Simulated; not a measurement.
Records of electronic-structure calculations.

### 2H-TaOSe bilayer (2H stacking) in a perpendicular field

The cell holds 6 atoms: 2 Se, 2 Ta and 2 O. Cell: a = 3.193 Å, b = 3.193 Å, c = 26.526 Å, α = 90.0°, β = 90.0°, γ = 120.0°. Regions: layer 1: 2H-TaOSe, 3 atoms (1 Se, 1 Ta and 1 O); layer 2: 2H-TaOSe, 3 atoms (1 Se, 1 Ta and 1 O). Vacuum lies along c.

| Property | Result |
| --- | --- |
| method | plane-wave DFT, PBE-D3(BJ), built-in PAW (set soft_1); PAW set soft_1 (and 3 further levels or steps) |
| program | unnamed code |
| settings of one run | cutoff 420 eV, 18×18×1 k-mesh, smearing width 0.02585 eV, 2 layers, stack 2H-TaOSe bilayer (2H stacking), PAW set soft 1 |
| cost | 9 runs, 15 min in all on 4 threads of AMD EPYC 7571, shared host (the runs of this entry) |
| notes | The program’s warnings: xc potential rough in thin density. There is no gap over 0.03 eV, with or without the field. The main runs have no spin polarisation; a magnetic state could lie lower and would change these results. Spin-orbit coupling is left out, which matters for the bands of elements this heavy. |
| gap without field | none |
| work function, upper face | 5.55 eV |
| step between the vacuum levels | 0.434 eV |
| equivalent conductor thickness, atoms held | 10.2 Å |
| equivalent conductor thickness, atoms relaxed | 10.4 Å |

The induced dipole equals that of a perfect conductor 10.20 Å thick, while the outer atoms lie 8.53 Å apart. The two faces differ: the vacuum level above lies 0.43 eV higher than the one below.

[Hosts, paths, dates, database ids (printed as entryN), source tags and the programs' standing remarks are cut or masked in the printed files.]

[Maps of the electrostatic potential energy from the program leave out the sawtooth potential of an applied field or a dipole correction, so their vacuum need not be flat; planar profiles and work functions include it.]
